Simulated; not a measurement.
# BAs (model cell, started as NiAs type): from the cell to its phonons

How does BAs (model cell, started as NiAs type) vibrate, and is this structure a minimum?

Program: an electronic-structure code. Level of theory: DFT PBE, scalar-relativistic, plane waves, PAW; PAW set soft_1. Results are calculated unless marked as measured.

The structure was built from a prototype and need not be the compound's stable phase.

### 1. Set-up

Symmetry: P6_3/mmc, No. 194, hexagonal system. Conventional cell: a = 3.224 Å, b = 3.224 Å, c = 5.158 Å, α = 90.00°, β = 90.00°, γ = 120.00°. Nearest to B lie 6 As at 2.26 Å. As has 6 B at 2.26 Å nearest. Farther neighbours are not listed.

### 2. Coarse relaxation

The start is far from rest, so a relaxation with loose tolerances brings it close first.

The input, input.yaml:

```yaml
crystal:
  lattice:
    - [3.2237, 0.0, 0.0]
    - [-1.61185, 2.79181, 0.0]
    - [0.0, 0.0, 5.15792]
  atoms:
    - { symbol: B, position: [0.0, 0.0, 0.0] }
    - { symbol: B, position: [0.0, 0.0, 0.5] }
    - { symbol: As, position: [0.333333, 0.666667, 0.25] }
    - { symbol: As, position: [0.666667, 0.333333, 0.75] }
kpoints:
  mp_grid: { grid: [9, 9, 4] }
hamiltonian:
  xc: pbe
  pseudopotentials: { kind: paw, paw: { folder: soft_1 } }
scf:
  occupations: { method: gaussian, width: 0.1 }
output:
  forces: true
  stress: true
  eigenvalues: true
relax:
  adjacent_minimum: "off"
  f_tol: 0.05
  max_steps: 80
  cell: { stress_tol: 0.5 }
```

On the command line:

```sh
> dft run input.yaml --threads 4 --pin off --max-ram 10240MiB --backend cpu --events-out ev --progress --plain --runs-dir out
```

Numbers of over 12 decimals in the logs are rounded to 6 here.

The log of the run:

```text
[...]
F+E_penalty+E_count = -10020.17123869 eV   max|allowed force component| = 2.313e-17 eV/Å   (the final SCF, on the basis selected at the relaxed cell)
  cell:  # Å, volume = 50.2096 Å³
    - [3.262439, 0, 0]
    - [-1.631220, 2.825355, 0]
    - [0, 0, 5.447175]
  atoms:
    - { symbol: B, position: [0, 0, 0] }
    - { symbol: B, position: [0, 0, 0.5] }
    - { symbol: As, position: [0.333333, 0.666667, 0.25] }
    - { symbol: As, position: [0.666667, 0.333333, 0.75] }
[key lines of the parts left out:]
SCF converged after 4 iterations
Free energy (F): -10020.171239 eV
Fermi energy:    12.026137 eV
P = ⅓ Tr σ = -0.0046 GPa (-0.046 kbar)
```

The job ended after 3.2 s (4 threads of Arm Neoverse V1, shared host; peak memory 0.37 GiB; 11 s of CPU time).

The steps of the relaxation:

| step | energy less that of the first step (eV) | largest force component (eV/Å) | pressure (GPa) | volume (Å³) |
| --- | --- | --- | --- | --- |
| 1 | 0.0000 | 0.0000 | 11.68 | 46.42 |
| 2 | -0.1428 | 0.0000 | 1.80 | 49.49 |
| 3 | -0.1461 | 0.0000 | 0.17 | 50.08 |
| 4 | -0.1466 | 0.0000 | -0.06 | 50.21 |
| 5* | -0.1491 | 0.0000 | 0.00 | 50.21 |

Relaxation steps marked * repeat the geometry before them on a plane-wave basis chosen anew for their cell, so energy and pressure can jump there.

Forces are held to the 24 operations that the run works with; a distortion that breaks them can't arise in this run.

| conventional cell, symmetrised | before | after | change |
| --- | --- | --- | --- |
| a (Å) | 3.224 | 3.262 | +1.2 % |
| b (Å) | 3.224 | 3.262 | +1.2 % |
| c (Å) | 5.158 | 5.447 | +5.6 % |
| volume (Å³/atom) | 11.61 | 12.55 | +8.2 % |

The relaxed structure:

```cif
data_structure
_symmetry_space_group_name_H-M 'P 1'
_symmetry_Int_Tables_number 1
_cell_length_a 3.2624
_cell_length_b 3.2624
_cell_length_c 5.4472
_cell_angle_alpha 90.000
_cell_angle_beta 90.000
_cell_angle_gamma 120.000
_cell_volume 50.21
loop_
_atom_site_label
_atom_site_type_symbol
_atom_site_fract_x
_atom_site_fract_y
_atom_site_fract_z
_atom_site_occupancy
B1 B 0.00000 0.00000 0.00000 1
B2 B 0.00000 0.00000 0.50000 1
As3 As 0.33333 0.66667 0.25000 1
As4 As 0.66667 0.33333 0.75000 1
```

This step gave:

```
pressure          : -0.004614 GPa
volume per atom   : 12.55 Å³
gap on the k-mesh : 0 eV
```

In this step the volume went from 11.61 to 12.55 Å³/atom.

### 3. Bringing the structure to rest

Harmonic phonons are second derivatives at a point where the forces vanish, and they are wanted at zero stress, so atoms and cell are relaxed first.

The input, input.yaml:

```yaml
crystal:
  lattice:
    - [3.2624393015, 0.0, 0.0]
    - [-1.6312196507, 2.8253553134, 0.0]
    - [0.0, 0.0, 5.4471749505]
  atoms:
    - { symbol: B, position: [0.0, 0.0, 0.0] }
    - { symbol: B, position: [0.0, 0.0, 0.5] }
    - { symbol: As, position: [0.3333333333, 0.6666666667, 0.25] }
    - { symbol: As, position: [0.6666666667, 0.3333333333, 0.75] }
kpoints:
  mp_grid: { grid: [15, 15, 8] }
hamiltonian:
  xc: pbe
  pseudopotentials: { kind: paw, paw: { folder: soft_1 } }
scf:
  occupations: { method: gaussian, width: 0.1 }
output:
  forces: true
  stress: true
  eigenvalues: true
  write_density: true
  write_potential: true
  elf: true
  volumetric_format: npy
relax:
  adjacent_minimum: "off"
  f_tol: 0.005
  max_steps: 80
  cell: { stress_tol: 0.05 }
```

The log of the run:

```text
[...]
Crystal: 4 atoms, lattice volume = 50.210 Å³
Basis set: ecut = 420 eV, 1003 PW (Γ), exchange–correlation on 48×48×80 points (8 copies of the dense FFT grid, shifted against one another)
Bands: 22, of which v1, the nominal top of the filled ones, is band 18 counted from 1 (17 counted from 0)
Symmetry: 24 space group operations
[...]
k-points: 135 of 1800
[...]
SCF iter   1: F=—  HF=-10020.695703 eV  |F-HF|=—  |Δ(HF+E_count)|=         —  Δρ=4.73e-2  dr2=1.68e0  ethr=3.10e-3  ⟨swp⟩=5.1  Hψ=12181  notcnv=0
[...]
SCF iter   8: F=-10020.230870 eV  HF=-10020.230870 eV  |F-HF|=5.13e-10  |Δ(HF+E_count)|=   1.10e-7  Δρ=2.40e-6  dr2=1.66e-9  ethr=2.78e-10  ⟨swp⟩=8.6  Hψ=19251  notcnv=0
SCF 1 converged in 8 iterations: F = -10020.230870 eV  dr2 = 1.66e-9
[...]
relax step   1: F+E_penalty+E_count = -10020.23087035 eV  Δ(F+E_penalty+E_count) = +0.000e0 eV  max|allowed force component| = 1.735e-17 eV/Å  Δτ_max = 0.0000 Å  P = +0.029 GPa  Ω = 50.210 Å³  (8 SCF iters, dr2 threshold 1.00e-7 eV, accepted)
Crystal: 4 atoms, lattice volume = 50.232 Å³
[...]
SCF iter   3: F=-10020.230979 eV  HF=-10020.230979 eV  |F-HF|=2.52e-8  |Δ(HF+E_count)|=   6.05e-7  Δρ=1.66e-5  dr2=1.56e-7  ethr=6.54e-10  ⟨swp⟩=6.4  Hψ=18558  notcnv=0
SCF 2 converged in 3 iterations: F = -10020.230979 eV  dr2 = 1.56e-7
relax step   2: F+E_penalty+E_count = -10020.23097943 eV  Δ(F+E_penalty+E_count) = -1.091e-4 eV  max|allowed force component| = 2.949e-17 eV/Å  Δτ_max = 0.0000 Å  P = +0.025 GPa  Ω = 50.232 Å³  energy of the carried Pulay correction = -1.156e-5 eV  (3 SCF iters, dr2 threshold 2.36e-7 eV, accepted)
Crystal: 4 atoms, lattice volume = 50.233 Å³
[...]
SCF iter   3: F=-10020.231049 eV  HF=-10020.231049 eV  |F-HF|=3.59e-9  |Δ(HF+E_count)|=   4.67e-8  Δρ=7.71e-6  dr2=2.88e-8  ethr=3.98e-10  ⟨swp⟩=5.9  Hψ=17449  notcnv=0
SCF 3 converged in 3 iterations: F = -10020.231049 eV  dr2 = 2.88e-8
relax step   3: F+E_penalty+E_count = -10020.23104878 eV  Δ(F+E_penalty+E_count) = -6.935e-5 eV  max|allowed force component| = 2.024e-17 eV/Å  Δτ_max = 0.0000 Å  P = +0.002 GPa  Ω = 50.233 Å³  energy of the carried Pulay correction = -1.118e-5 eV  (3 SCF iters, dr2 threshold 1.43e-7 eV, accepted)
[...]
SCF iter   5: F=-10020.231063 eV  HF=-10020.231063 eV  |F-HF|=5.46e-12  |Δ(HF+E_count)|=   2.11e-9  Δρ=1.27e-7  dr2=7.12e-12  ethr=1.00e-12  ⟨swp⟩=5.1  Hψ=13217  notcnv=0
SCF 4 converged in 5 iterations: F = -10020.231063 eV  dr2 = 7.12e-12
relax step   4: F+E_penalty+E_count = -10020.23106306 eV  Δ(F+E_penalty+E_count) = -1.428e-5 eV  max|allowed force component| = 3.903e-17 eV/Å  Δτ_max = 0.0000 Å  P = +0.003 GPa  Ω = 50.233 Å³  stress off target by 8.11e-3 GPa  SCF on the basis re-selected at this cell (its energy is not comparable with the rows above)  (5 SCF iters)
[...]
SCF converged after 5 iterations
Free energy (F): -10020.231063 eV
[...]
Internal energy: -10020.225158 eV  (E = F + TS)
E sigma→0 (E₀):  -10020.228111 eV
Entropy (-TS):   -0.005905 eV (-1.476 meV/atom)
Fermi energy:    12.148126 eV
[...]
--- Stress (GPa, compression-positive) ---
        0.007818       0.000000      -0.000000
        0.000000       0.007818      -0.000000
       -0.000000      -0.000000      -0.008109
  P = ⅓ Tr σ = 0.0025 GPa (0.025 kbar)
--- Band table (eV; the first three rows and the last of 135) ---
  k-point 0: bands = [... 14 lower, 11.4145, 12.2776, 13.4718, 13.4718, 14.2954, 14.6915, 14.6915, 15.5446]
  k-point 1: bands = [... 14 lower, 11.4682, 11.5553, 13.3301, 13.3301, 14.5747, 14.8129, 14.8129, 15.5337]
  k-point 2: bands = [... 14 lower, 11.6266, 11.6266, 12.9994, 12.9994, 14.9157, 15.1120, 15.1120, 15.4963]
  k-point 134: bands = [... 14 lower, 5.4100, 5.4100, 12.0159, 12.0159, 12.6158, 12.6158, 14.2562, 14.2562]
--- Relaxed structure (3 steps of the walk, 3 accepted, 1 SCFs on fresh bases) ---
[...]
cell:  # Å, volume = 50.2326 Å³
    - [3.266636, -2.8904642325130076e-11, 0]
    - [-1.633318, 2.828989, 0]
    - [0, 0, 5.435677]
  atoms:
    - { symbol: B, position: [0, 0, 0] }
    - { symbol: B, position: [0, 0, 0.500000] }
    - { symbol: As, position: [0.333333, 0.666667, 0.250000] }
    - { symbol: As, position: [0.666667, 0.333333, 0.75] }
```

Run time: 7.8 s. Hardware: 4 threads; peak memory 0.45 GiB.

Step by step:

| step | energy less that of the first step (eV) | largest force component (eV/Å) | pressure (GPa) | volume (Å³) |
| --- | --- | --- | --- | --- |
| 1 | 0.0000 | 0.0000 | 0.03 | 50.21 |
| 2 | -0.0001 | 0.0000 | 0.02 | 50.23 |
| 3 | -0.0002 | 0.0000 | 0.00 | 50.23 |
| 4* | -0.0002 | 0.0000 | 0.00 | 50.23 |

Relaxation steps marked * repeat the geometry before them on a plane-wave basis chosen anew for their cell, so energy and pressure can jump there.

The run keeps the 24 symmetry operations that it works with, so distortions that break them were not tested.

| conventional cell, symmetrised | before | after | change |
| --- | --- | --- | --- |
| a (Å) | 3.262 | 3.267 | +0.1 % |
| b (Å) | 3.262 | 3.267 | +0.1 % |
| c (Å) | 5.447 | 5.436 | -0.2 % |
| volume (Å³/atom) | 12.55 | 12.56 | +0.0 % |

The relaxed structure:

```xyz
4
Lattice="3.2666 0.0000 0.0000 -1.6333 2.8290 0.0000 0.0000 0.0000 5.4357" Properties=species:S:1:pos:R:3 pbc="T T T"
B     0.0000    0.0000    0.0000
B     0.0000    0.0000    2.7178
As    0.0000    1.8860    1.3589
As    1.6333    0.9430    4.0768
```

This step gave:

```
pressure        : 0.002509 GPa
volume per atom : 12.56 Å³
```

Electrostatic potential energy in the ac plane at fractional y = 0.000, with atoms of B within 0.2 Å of it. With pseudopotentials it is smooth inside the atoms' cores, unlike the true potential.

Ten even steps from '_' (-32 eV) to '@' (13 eV):
```
______==%%@@@@@@@@@@@@@@@@%%==____
____--**%%@@@@@@@@@@@@@@@@%%**--__
--==**%%@@@@@@@@@@@@@@@@@@@@%%**==
##%%%%@@@@@@@@%%%%%%%%@@@@@@@@%%%%
@@@@@@@@@@@@%%%%####%%%%@@@@@@@@@@
@@@@@@@@@@@@%%##****##%%@@@@@@@@@@
@@@@@@@@@@@@%%********##@@@@@@@@@@
@@@@@@@@@@@@%%##****##%%@@@@@@@@@@
@@@@@@@@@@@@%%%%####%%%%@@@@@@@@@@
##%%%%@@@@@@@@%%%%%%%%@@@@@@@@%%%%
--==**%%@@@@@@@@@@@@@@@@@@@@%%**==
____--**%%@@@@@@@@@@@@@@@@%%**--__
______==%%@@@@@@@@@@@@@@@@%%==____
______--##@@@@@@@@@@@@@@@@##--____
______==%%@@@@@@@@@@@@@@@@%%==____
____--**%%@@@@@@@@@@@@@@@@%%**--__
--==**%%@@@@@@@@@@@@@@@@@@@@%%**==
##%%%%@@@@@@@@%%%%%%%%@@@@@@@@%%%%
@@@@@@@@@@@@%%%%####%%%%@@@@@@@@@@
@@@@@@@@@@@@%%##****##%%@@@@@@@@@@
@@@@@@@@@@@@##********%%@@@@@@@@@@
@@@@@@@@@@@@%%##****##%%@@@@@@@@@@
@@@@@@@@@@@@%%%%####%%%%@@@@@@@@@@
##%%%%@@@@@@@@%%%%%%%%@@@@@@@@%%%%
--==**%%@@@@@@@@@@@@@@@@@@@@%%**==
____--**%%@@@@@@@@@@@@@@@@%%**--__
______==%%@@@@@@@@@@@@@@@@%%==____
______--##@@@@@@@@@@@@@@@@##--____
```
Columns run along a (3.3 Å; values clipped at the 3rd and 97th percentile), rows up along c (5.4 Å). Atoms in or near the plane, at fractional coordinates: B at (0.00, 0.00), B at (0.00, 0.50).

Valence density in the ac plane at fractional y = 0.000, with atoms of B within 0.2 Å of it. It is the smooth field of the valence electrons, not physical close to the nuclei.

Ten even steps from '_' (0.17 e/Å³) to '@' (0.63 e/Å³):
```
++##@@@@**--..________..--**@@@@##
%%@@@@##++--::..____..::--++##@@@@
######**==--::::....::::--==**####
++++====--------------------====++
::::::::::----========----::::::::
........::--==++++++++==--::......
____....::--==++****++==--::....__
........::--==++++++++==--::......
::::::::::----========----::::::::
++++====--------------------====++
######**==--::::....::::--==**####
%%@@@@##++--::..____..::--++##@@@@
++##@@@@**--..________..--**@@@@##
::++@@@@**--..________..--**@@@@++
++##@@@@**--..________..--**@@@@##
%%@@@@##++--::..____..::--++##@@@@
######**==--::::....::::--==**####
++++====--------------------====++
::::::::::----========----::::::::
........::--==++++++++==--::......
____....::--==++****++==--::....__
........::--==++++++++==--::......
::::::::::----========----::::::::
++++====--------------------====++
######**==--::::....::::--==**####
%%@@@@##++--::..____..::--++##@@@@
++##@@@@**--..________..--**@@@@##
::++@@@@**--..________..--**@@@@++
```
Columns run along a (3.3 Å), rows up along c (5.4 Å). Atoms in or near the plane, at fractional coordinates: B at (0.00, 0.00), B at (0.00, 0.50).

ELF in the ac plane at fractional y = 0.000, with atoms of B within 0.2 Å of it. It is the smooth field of the valence electrons, not physical close to the nuclei.

Ten even steps from '0' (0.01) to '9' (0.71):
```
00489863223689840
23799864444689973
67899876556789987
77888777667778887
55566777777776655
23345677777765433
22235677777765322
23345677777765433
55566777777776655
77888777667778887
67899876556789987
23799864444689973
00489863223689840
00389853223589830
00489863223689840
23799864444689973
67899876556789987
77888777667778887
55566777777776655
23345677777765433
22235677777765322
23345677777765433
55566777777776655
77888777667778887
67899876556789987
23799864444689973
00489863223689840
00389853223589830
```
Columns run along a (3.3 Å), rows up along c (5.4 Å). Atoms in or near the plane, at fractional coordinates: B at (0.00, 0.00), B at (0.00, 0.50).

In this step the volume went from 12.55 to 12.56 Å³/atom.

### 4. Relaxing to small forces for the phonons

Phonons need a cell at rest on their own settings, so the relaxation is repeated with tight tolerances on forces and stress, using the mesh and the filling of the phonon run that follows.

The input, input.yaml:

```yaml
crystal:
  lattice:
    - [3.2666355102, 0.0, 0.0]
    - [-1.6333177551, 2.8289893368, 0.0]
    - [0.0, 0.0, 5.4356767354]
  atoms:
    - { symbol: B, position: [0.0, 0.0, 0.0] }
    - { symbol: B, position: [0.0, 0.0, 0.5] }
    - { symbol: As, position: [0.3333333333, 0.6666666667, 0.25] }
    - { symbol: As, position: [0.6666666667, 0.3333333333, 0.75] }
kpoints:
  mp_grid: { grid: [15, 15, 8] }
hamiltonian:
  xc: pbe
  pseudopotentials: { kind: paw, paw: { folder: soft_1 } }
scf:
  occupations: { method: methfessel_paxton, width: 0.2 }
output:
  forces: true
  stress: true
  eigenvalues: true
relax:
  adjacent_minimum: "off"
  f_tol: 0.001
  max_steps: 60
  cell: { stress_tol: 0.01 }
```

The log of the run:

```text
[...]
Crystal: 4 atoms, lattice volume = 50.233 Å³
Basis set: ecut = 420 eV, 1003 PW (Γ), exchange–correlation on 48×48×80 points (8 copies of the dense FFT grid, shifted against one another)
Bands: 22, of which v1, the nominal top of the filled ones, is band 18 counted from 1 (17 counted from 0)
Symmetry: 24 space group operations
[...]
k-points: 135 of 1800
[...]
--- Relaxed structure (2 steps of the walk, 2 accepted, 1 SCFs on fresh bases) ---
[...]
cell:  # Å, volume = 50.2310 Å³
    - [3.266826, 0.0, 0]
    - [-1.633413, 2.829154, 0]
    - [0, 0, 5.434873]
  atoms:
    - { symbol: B, position: [0, 0, 0] }
    - { symbol: B, position: [0, 0, 0.5] }
    - { symbol: As, position: [0.333333, 0.666667, 0.25] }
    - { symbol: As, position: [0.666667, 0.333333, 0.75] }
[key lines of the parts left out:]
SCF converged after 5 iterations
Free energy (F): -10020.227651 eV
Fermi energy:    12.148763 eV
P = ⅓ Tr σ = 0.0005 GPa (0.005 kbar)
```

Wall time 5.8 s (4 threads); peak memory 0.42 GiB.

Little changed from the start: no atom moved by 0.005 Å and no cell edge by 0.1 %.

Numbers from this step:

| Property | Result |
| --- | --- |
| pressure | 4.73e-4 GPa |

The forces vanish by symmetry and the pressure is 0.000 GPa, within the tolerances set. The cell now holds 12.56 Å³/atom.

(Continued in part 2 of 2.)

[Logs are printed without paths, hosts, clocks, repeated set-up lines and the standing remarks that a program may print on its own settings, such as how far it seeks lower states.]

[Hosts, paths, dates, database ids (printed as entryN), source tags and the programs' standing remarks are cut or masked in the printed files.]
